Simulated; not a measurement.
## KSnCl3 (model cell, started as cubic perovskite with Sn in the octahedra), mode at Γ of 33.9i cm⁻¹, pattern of space group no. 6: energy from the parent against largest atomic shift, fitted and tested on a withheld row

System: KSnCl3 (model cell, started as cubic perovskite with Sn in the octahedra), mode at Γ of 33.9i cm⁻¹, pattern of space group no. 6, 1 K, 1 Sn and 3 Cl in the cell. Cell as run: a = 5.522, b = 5.675, c = 5.675 Å, angles 79.1, 90.0, 90.0°, 5 atoms. From the study “What KSnCl3 in Amm2, a phase reached by a soft mode distorts into”.

Method: DFT PBEsol, scalar-relativistic, plane waves, PAW; PAW set soft_1. Settings shared by all rows: cutoff 420 eV, 8×8×8 k-mesh. Each path keeps the symmetry of its pattern, so a lower phase may lie along a pattern not tried. Spin-orbit coupling is left out, which can matter for the heavy elements here. The starting cell was built on a prototype and not taken from a measurement, so the phase need not exist.

Results; the value marked ? is withheld:

```
largest atomic shift (Å)  energy from the parent (meV/atom)
                       0                               0.00
                    0.04                              -0.06
                    0.08                              -0.25
                    0.14                                  ?
                    0.22                              -1.47
                    0.32                              -1.86
                    0.45                               1.50
                     0.6                              20.23
```

**Question.** What energy from the parent should the row at largest atomic shift = 0.14 Å hold? Fit a suitable law to the other rows.

**Law.** Measured from the parent, where it is zero, the energy is expanded in even powers of the amplitude, as for a mode whose two signs are alike. In symbols, E = c2 u² + c4 u⁴ + c6 u⁶, with energy from the parent in meV/atom.

**Fit.** Least squares on 6 rows gives c2 = -40.0736, c4 = 192.191 and c6 = 208.942.

```
largest atomic shift (Å)  computed     fit  computed − fit
                    0.04     -0.06  -0.064           0.004
                    0.08     -0.25  -0.249          -0.001
                    0.22     -1.47  -1.466          -0.004
                    0.32     -1.86  -1.864           0.004
                    0.45      1.50   1.501          -0.001
                     0.6     20.23  20.230           0.000
```

The quadratic term is negative, so the parent is unstable along this mode; the fit's minimum lies at u = 0.301 Å, 1.9 meV/atom down.

**Prediction.** At largest atomic shift = 0.14 Å the law predicts -0.710 meV/atom. The computed value is -0.71 meV/atom, within one unit of its last digit of the prediction. The row lies between fitted rows, so this is an interpolation. The miss is of the size of the rounding of the printed values.

Wall times in the study that this comes from, which may hold more runs than are used here (PBEsol, KSnCl3, cutoff 420 eV), all on 4 threads of Arm Neoverse V1, shared host:

| run | atoms | k-mesh | q-mesh | runs | wall time |
| --- | --- | --- | --- | --- | --- |
| SCF | 5 | 4×4×4 to 12×12×12 | – | 34 | 1.3 to 47 s each |
| cell relaxation | 5 | 4×4×4 to 12×12×12 | – | 10 | 4.3 s to 12 min each |
| DFPT phonons | 5 | 6×6×6 to 12×12×12 | various | 6 | 80 s to 14 min each |
| SCF | 10 | 10×8×8 | – | 8 | 31 to 34 s each |
| cell relaxation | 10 | 6×6×8 to 10×8×8 | – | 2 | 35 s to 3 min each |

[Logs are printed without paths, hosts, clocks, repeated set-up lines and the standing remarks that a program may print on its own settings, such as how far it seeks lower states.]

[Hosts, paths, dates, database ids (printed as entryN), source tags and the programs' standing remarks are cut or masked in the printed files.]
